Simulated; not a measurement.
## Ge3H (hydrogen-terminated (001) film, symmetric dihydride, 12 layers): band gap by G0W0 on HSE06

How far does one-shot GW move the HSE06 gap of Ge3H (hydrogen-terminated (001) film, symmetric dihydride, 12 layers)?

Calculated with the unnamed code; HSE06, then G0W0 on it, plane waves, PAW.

**1. Set-up**

The cell holds 16 atoms: 12 Ge and 4 H. Cell: a = 4.001 Å, b = 4.001 Å, c = 57.900 Å, α = 90.0°, β = 90.0°, γ = 90.0°. It derives from Ge. Vacuum lies along c.

The structure was relaxed with PBEsol (ions only). The runs that relaxed it are not among those shown. The Coulomb interaction is cut off across the vacuum.

The logs state that the PAW files were generated under PBE.

**2. HSE06 levels on the mesh and at listed points**

HSE06 mixes in a quarter of exact exchange at short range.

This step: DFT, HSE06, plane waves, PAW; PAW set soft_1.

input.yaml

```yaml
crystal:
  lattice:
    - [4.000810168, 0.0, 0.0]
    - [0.0, 4.000810168, 0.0]
    - [0.0, 0.0, 57.9]
  atoms:
    - { symbol: Ge, position: [0.0, 0.0, 0.366173649] }
    - { symbol: Ge, position: [1.0, 0.5, 0.3900647098] }
    - { symbol: Ge, position: [0.5, 0.5, 0.4144551672] }
    - { symbol: Ge, position: [0.5, 1.0, 0.4388543151] }
    - { symbol: Ge, position: [0.0, 0.0, 0.4633043648] }
    - { symbol: Ge, position: [1.0, 0.5, 0.4877660113] }
    - { symbol: Ge, position: [0.5, 0.5, 0.5122339887] }
    - { symbol: Ge, position: [0.5, 1.0, 0.5366956352] }
    - { symbol: Ge, position: [0.0, 0.0, 0.5611456849] }
    - { symbol: Ge, position: [1.0, 0.5, 0.5855448328] }
    - { symbol: Ge, position: [0.5, 0.5, 0.6099352902] }
    - { symbol: Ge, position: [0.5, 1.0, 0.633826351] }
    - { symbol: H, position: [0.3048298095, 1.0, 0.3500164872] }
    - { symbol: H, position: [0.6951701905, 1.0, 0.3500164872] }
    - { symbol: H, position: [0.1951701905, 1.0, 0.6499835128] }
    - { symbol: H, position: [0.8048298095, 0.0, 0.6499835128] }
  periodic: [true, true, false]
kpoints:
  mp_grid: { grid: [6, 6, 1] }
  band_path:
    path: [[0.0, 0.0, 0.0], [0.5, 0.0, 0.0], [0.5, 0.5, 0.0], [0.0, 0.5, 0.0]]
    npoints: 1
hamiltonian:
  xc: hse06
  pseudopotentials: { kind: paw, paw: { folder: soft_1 } }
scf:
  occupations: { method: fixed }
  n_extra_bands: 9
output:
  eigenvalues: true
```

On the command line:

```sh
$ dft run input.yaml --threads 3 --pin off --max-ram 92160MiB --backend cuda --events-out ev --progress --plain --runs-dir out --devices 1 --max-vram 13GiB
```

Numbers of over 12 decimals in the logs are rounded to 6 here.

Log:

```text
scf.n_extra_bands = 9 over 86 filled bands (N_el = 172.0): the run solves 95 bands
GPUs: using 1 of 1 available (devices: 1).
Engine: dft, x86_64-unknown-linux-gnu
Pseudopotentials: kind: paw
Pseudopotential: Ge, paw, valence charge 14, recommended cutoff 420 eV (normal), soft_1/Ge.paw
Pseudopotential: H, paw, valence charge 1, recommended cutoff 420 eV (normal), soft_1/H.paw
Functional definition: HSE06
  parameter a = 0.25
  parameter omega = 0.11/bohr
  exchange = pbe_x - a*pbe_x_sr(omega) + a*exact_x_sr(omega)
  correlation = pbe_c
davidson cushion auto → on  (no smearing: the cushion is to keep the highest requested band from converging to the state above it; pin scf.eigensolver.cushion to override)
device memory: the entry about to start is reckoned to put 6.4 GiB on a device that reports 35.8 GiB free (of which the cap on the GPU budget leaves the run 13.0 GiB)
GPU FFT provider: cuFFT
GPU libraries: cuBLAS 13.8.2, cuFFT 12.4.0, cuSOLVER 12.3.4
Crystal: 16 atoms, lattice volume = 926.775 Å³
Basis set: ecut = 420 eV, 18137 PW (Γ)
Bands: 95, of which v1, the nominal top of the filled ones, is band 86 counted from 1 (85 counted from 0)
Symmetry: 8 space group operations
Space group: Pmma (ITA 51), of the structure as read, at distance tolerance 9.7e-5 Å
k-points: 16 of 36
Non-local potential: Ge, projectors of the file, l = 0: 2, l = 1: 2, l = 2: 3, l = 3: 1
Non-local potential: H, projectors of the file, l = 0: 2, l = 1: 1
PAW form: soft (Blöchl's): semilocal exchange-correlation on the pseudo side does not see the compensation charge
PAW frozen core: Ge, regenerated for the run's functional, and the local potential with it (the file was generated under x = pbe(κ = 0.804, μ = 0.219515), c = pbe(β = 0.066725))
PAW one-centre angular grid: Ge, 590 points (default); XC on 64 Gauss nodes
PAW one-centre angular grid: H, 110 points (default); XC on 64 Gauss nodes
Initial density: superposition of atomic densities (neutral atoms: chi_scale 0, normalization atom)
Initial wavefunctions: pseudopotential atomic-orbital guess
GPU buffer pool allocated for 291600 grid points (all kernels)
GPU transforms: local potential and band sums: pruned to the plane-wave sphere, on 27×27×400
Functional: x = pbe(κ = 0.804, μ = 0.219515), c = pbe(β = 0.066725), warm-up for x = pbe(κ = 0.804, μ = 0.219515) + 0.25 (exact − pbe) at short range (hse, ω = 0.207870 Å⁻¹), c = pbe(β = 0.066725); HSE06 as pw.x's `hse` composes it (authors' and Libxc's form: `xc: wpbeh`)
iter 1 solved again at ethr=3.04e-3 eV; its pass at ethr=1.00e-1 eV (dr2=5.23e0 eV) is discarded
SCF iter   1: F=—  HF=-51603.047533 eV  |F-HF|=—  |Δ(HF+E_count)|=         —  Δρ=2.68e-2  dr2=5.56e0  ethr=3.04e-3  ⟨swp⟩=6.6  Hψ=8300  notcnv=0
preconditioner: auto → none  [insulator: Δε(μ)=0.599 eV  Ē_g=21.049 eV  n_scr=136 (ndim 8)  ℏωp=16.0 eV  f_vac=0.659]
SCF iter   2: F=—  HF=-51602.205511 eV  |F-HF|=—  |Δ(HF+E_count)|=   8.42e-1  Δρ=1.13e-2  dr2=2.68e0  ethr=3.04e-3  ⟨swp⟩=4.8  Hψ=3583  notcnv=0  defer=1
SCF iter   3: F=—  HF=-51606.147120 eV  |F-HF|=—  |Δ(HF+E_count)|=    3.94e0  Δρ=1.41e-2  dr2=8.76e1  ethr=1.56e-3  ⟨swp⟩=9.0  Hψ=4296  notcnv=0  defer=49  recentre
SCF iter   4: F=—  HF=-51602.111172 eV  |F-HF|=—  |Δ(HF+E_count)|=    4.04e0  Δρ=3.91e-3  dr2=2.04e0  ethr=1.56e-3  ⟨swp⟩=6.1  Hψ=3947  notcnv=0  defer=10
SCF iter   5: F=—  HF=-51601.936122 eV  |F-HF|=—  |Δ(HF+E_count)|=   1.75e-1  Δρ=2.45e-3  dr2=3.34e-1  ethr=1.19e-3  ⟨swp⟩=3.2  Hψ=3418  notcnv=0  defer=1
iter 6 solved again at ethr=3.61e-6 eV; its pass at ethr=1.94e-4 eV (dr2=6.20e-3 eV) is discarded
SCF iter   6: F=—  HF=-51601.912181 eV  |F-HF|=—  |Δ(HF+E_count)|=   2.39e-2  Δρ=1.06e-3  dr2=6.60e-3  ethr=3.61e-6  ⟨swp⟩=5.1  Hψ=7465  notcnv=0
SCF iter   7: F=—  HF=-51601.913841 eV  |F-HF|=—  |Δ(HF+E_count)|=   1.66e-3  Δρ=3.10e-4  dr2=1.49e-2  ethr=3.61e-6  ⟨swp⟩=4.0  Hψ=3808  notcnv=0
SCF iter   8: F=—  HF=-51601.912442 eV  |F-HF|=—  |Δ(HF+E_count)|=   1.40e-3  Δρ=9.27e-5  dr2=1.04e-3  ethr=3.61e-6  ⟨swp⟩=3.2  Hψ=3426  notcnv=0
[...]
SCF 1 stopped early in 10 iterations: F = -51601.912340 eV  dr2 = 2.01e-6
  greatest PAW one-centre occupation: 0.998 electrons in one spin orbital (limit 2), on the Ge atom at site 11 (counted from 0), in its partial waves of l = 2
GPU FFT provider: cuFFT
GPU libraries: cuBLAS 13.8.2, cuFFT 12.4.0, cuSOLVER 12.3.4
Initial density: handed on by an earlier stage of this run
Initial wavefunctions: those handed on with the density
GPU buffer pool allocated for 291600 grid points (all kernels)
GPU transforms: local potential and band sums: pruned to the plane-wave sphere, on 27×27×400
Functional: x = pbe(κ = 0.804, μ = 0.219515) + 0.25 (exact − pbe) at short range (hse, ω = 0.207870 Å⁻¹), c = pbe(β = 0.066725); HSE06 as pw.x's `hse` composes it (authors' and Libxc's form: `xc: wpbeh`)
Exchange kernel: α = 0.2500, screened, ω = 0.2079 Å⁻¹, Wigner–Seitz truncation, v(0) = 1046.8284 eV·Å³, q-mesh 6×6×1, nearest image of the exchange supercell L = 24.00 Å, pair-density grid 20×20×240, without the augmentation charges, whose exchange is taken in its separable form by FFT convolution over the k-point mesh (sized by the pseudopotential files, 27×27×400 at the most), smooth part of the exact exchange by density-matrix convolution in up to 16.00 GiB of GPU memory as planned if the GPU has room (build and FFT work areas not counted)
Frozen-core exchange: fock
[...]
preconditioner: auto → none  [insulator: Δε(μ)=1.355 eV  Ē_g=9.050 eV  n_scr=136 (ndim 8)  ℏωp=8.8 eV  f_vac=0.670]
[...]
SCF iter   4: F=—  HF=-51612.736300 eV  |F-HF|=—  |Δ(HF+E_count)|=   6.15e-2  Δρ=6.07e-4  dr2=1.71e-3  ethr=1.17e-8  ⟨swp⟩=8.0  Hψ=8255  notcnv=0
SCF iter   5: F=—  HF=-51612.735485 eV  |F-HF|=—  |Δ(HF+E_count)|=   8.14e-4  Δρ=4.78e-5  dr2=2.62e-4  ethr=1.17e-8  ⟨swp⟩=5.2  Hψ=6516  notcnv=0
SCF iter   6: F=—  HF=-51612.735459 eV  |F-HF|=—  |Δ(HF+E_count)|=   2.69e-5  Δρ=2.17e-5  dr2=2.22e-4  ethr=1.17e-8  ⟨swp⟩=4.6  Hψ=4382  notcnv=0
SCF iter   7: F=—  HF=-51612.736786 eV  |F-HF|=—  |Δ(HF+E_count)|=   1.33e-3  Δρ=8.28e-5  dr2=1.01e-4  ethr=1.17e-8  ⟨swp⟩=6.3  Hψ=6631  notcnv=0
SCF iter   8: F=-51612.736766 eV  HF=-51612.736767 eV  |F-HF|=9.98e-7  |Δ(HF+E_count)|=   1.94e-5  Δρ=8.48e-6  dr2=6.34e-6  ethr=1.17e-8  ⟨swp⟩=4.2  Hψ=4738  notcnv=0
SCF 2 stopped early in 8 iterations: F = -51612.736766 eV  dr2 = 6.34e-6
hybrid outer 1: dexx = +7.226e-2 eV, tail = 4.36e-4 eV
GPU FFT provider: cuFFT
GPU libraries: cuBLAS 13.8.2, cuFFT 12.4.0, cuSOLVER 12.3.4
GPU buffer pool allocated for 291600 grid points (all kernels)
GPU transforms: local potential and band sums: pruned to the plane-wave sphere, on 27×27×400
Exchange kernel: α = 0.2500, screened, ω = 0.2079 Å⁻¹, Wigner–Seitz truncation, v(0) = 1046.8284 eV·Å³, q-mesh 6×6×1, nearest image of the exchange supercell L = 24.00 Å, pair-density grid 20×20×240, without the augmentation charges, whose exchange is taken in its separable form by FFT convolution over the k-point mesh (sized by the pseudopotential files, 27×27×400 at the most), smooth part of the exact exchange by density-matrix convolution in up to 16.00 GiB of GPU memory as planned if the GPU has room (build and FFT work areas not counted)
Frozen-core exchange: fock
SCF iter   1: F=—  HF=-51612.738368 eV  |F-HF|=—  |Δ(HF+E_count)|=         —  Δρ=5.08e-5  dr2=1.32e-5  ethr=1.27e-6  ⟨swp⟩=3.4  Hψ=3512  notcnv=0
preconditioner: auto → none  [insulator: Δε(μ)=1.426 eV  Ē_g=24.159 eV  n_scr=136 (ndim 8)  ℏωp=16.0 eV  f_vac=0.671]
SCF iter   2: F=—  HF=-51612.738378 eV  |F-HF|=—  |Δ(HF+E_count)|=   9.93e-6  Δρ=9.42e-6  dr2=3.17e-6  ethr=7.09e-9  ⟨swp⟩=4.6  Hψ=5980  notcnv=0
SCF iter   3: F=—  HF=-51612.738377 eV  |F-HF|=—  |Δ(HF+E_count)|=   7.17e-7  Δρ=6.27e-6  dr2=1.26e-6  ethr=1.29e-9  ⟨swp⟩=3.7  Hψ=4632  notcnv=0
SCF iter   4: F=—  HF=-51612.738384 eV  |F-HF|=—  |Δ(HF+E_count)|=   6.28e-6  Δρ=4.14e-6  dr2=1.76e-7  ethr=1.52e-10  ⟨swp⟩=6.6  Hψ=5734  notcnv=0
SCF iter   5: F=-51612.738383 eV  HF=-51612.738383 eV  |F-HF|=6.13e-8  |Δ(HF+E_count)|=   5.69e-8  Δρ=1.09e-6  dr2=7.58e-8  ethr=6.58e-11  ⟨swp⟩=4.0  Hψ=3913  notcnv=0
SCF 3 converged in 5 iterations: F = -51612.738383 eV  dr2 = 7.58e-8
hybrid outer 2: dexx = +8.456e-6 eV, tail = 4.13e-7 eV, Δε = 6.31e-3 eV (about 2.86e-4 eV left of the loop's levels)
the search or the solves at the SCF's close seem to have found levels that the self-consistency loop had missed (the run counts 3). By its estimate they hold under 1e-12 electrons; where the run keeps them, the occupations were computed again with them
device memory: the entry about to start is reckoned to put 2.5 GiB on a device that reports 43.9 GiB free (of which the cap on the GPU budget leaves the run 13.0 GiB)
NSCF: frozen V_eff on 4 k-points
hybrid SCF converged: 2 outer / 13 inner (+10 warm-up), last move |dexx| = 8.46e-6 eV, tail = 4.13e-7 eV
Stability not checked: this state was not tested for a lower state beside it, because the functional holds exact exchange (a hybrid, or Hartree-Fock), whose exchange loop this test does not read (fock_operator; see scf.lower_state_search)
Free energy (F): -51612.738384 eV
Frozen-core exchange: fock
Harris-Foulkes:  -51612.738384 eV  (|F-HF|=6.13e-8)
Internal energy: -51612.738384 eV  (E = F + TS)
E sigma→0 (E₀):  -51612.738384 eV
Fermi energy:    -4.726310 eV
--- Per-component energies (eV) ---
  E_band       = -4422.718559
  E_kinetic    = 1157.939117
  E_local      = -1480771.350487  (includes V_loc(G=0)·N_el)
  E_nonlocal   = 2610.086311
  E_hartree    = 738697.413347
  E_xc         = -721.140295
  E_vxc        = -663.480553  (∫ρ·V_xc dr)
  E_exx        = -661.648207  (= α·E_x^exact, valence–valence)
  E_paw        = -23681.055658  (= ΣΔE_a)
  E_vpaw       = -2827.411158  (= ΣTr[D̂ρ^β])
  E_aug_tail   = -0.003554  (compensation charges beyond the density's cutoff)
  E_ewald      = 711761.405452
  E_core_change = -4.384410  (= ΣΔE_core)
  E_smearing   = -0.000000  (= −TS)
  E_closure    = 0.000000  (closes the sum)
  Σ components = -51612.738384   (vs F -51612.738384, Δ=-7.28e-12)
--- Band table (eV; the first three rows and the last of 16) ---
  k-point 0: bands = [... 82 lower, -5.4068, -5.3457, -4.7427, -4.7263, -3.2942, -3.2455, -3.1832, -2.9516, ... 5 higher]
  k-point 1: bands = [... 82 lower, -5.6646, -5.4686, -5.2709, -4.8624, -2.8661, -2.6686, -2.5261, -2.4104, ... 5 higher]
  k-point 2: bands = [... 82 lower, -6.0953, -6.0371, -5.6102, -5.2974, -3.0589, -3.0421, -2.3681, -2.3513, ... 5 higher]
  k-point 15: bands = [... 82 lower, -7.9172, -7.9172, -7.8784, -7.8784, -2.8595, -2.8595, -2.7719, -2.7719, ... 5 higher]
  the weakly bound empty levels are not read free of the cell's end (exact_exchange)
```

It took 3.9 min on 1 × NVIDIA H100 80GB HBM3 (shared by 6 runs) with 3 threads of AMD EPYC 7R13 (Zen 3), shared host; peak memory 4 GiB.

This step gave:

```yaml
gap: 1.426 eV
valence_top_at: Γ
conduction_bottom_at: Y
least_direct_gap: 1.432 eV
cell_height: 57.9 Å
thickness_between_outer_atoms: 17.37 Å
ionisation_potential_top_face: 4.726 eV
electron_affinity_top_face: 3.300 eV
exact_exchange_fraction: 0.25
```

Over mesh and listed points the gap is 1.426 eV, from k = Γ to k = (0.000, 0.500, 0.000). The least direct gap found is 1.432 eV, at k = Γ. The program's warnings for this run: metallic iterate.

[end of part 1 of 2]

[Paths, hosts, dates, memory and timing lines, banners, echoed tables and standing remarks are left out of the program output.]

[Logs are printed without paths, hosts, clocks, repeated set-up lines and the standing remarks that a program may print on its own settings, such as how far it seeks lower states.]

[Runs of the session that timed out or met a known fault of the program may be left out.]

[Cells called generated may have been cut or substituted from an entry of the Crystallography Open Database or the Materials Project.]

[Hosts, paths, dates, database ids (printed as entryN), source tags and the programs' standing remarks are cut or masked in the printed files.]
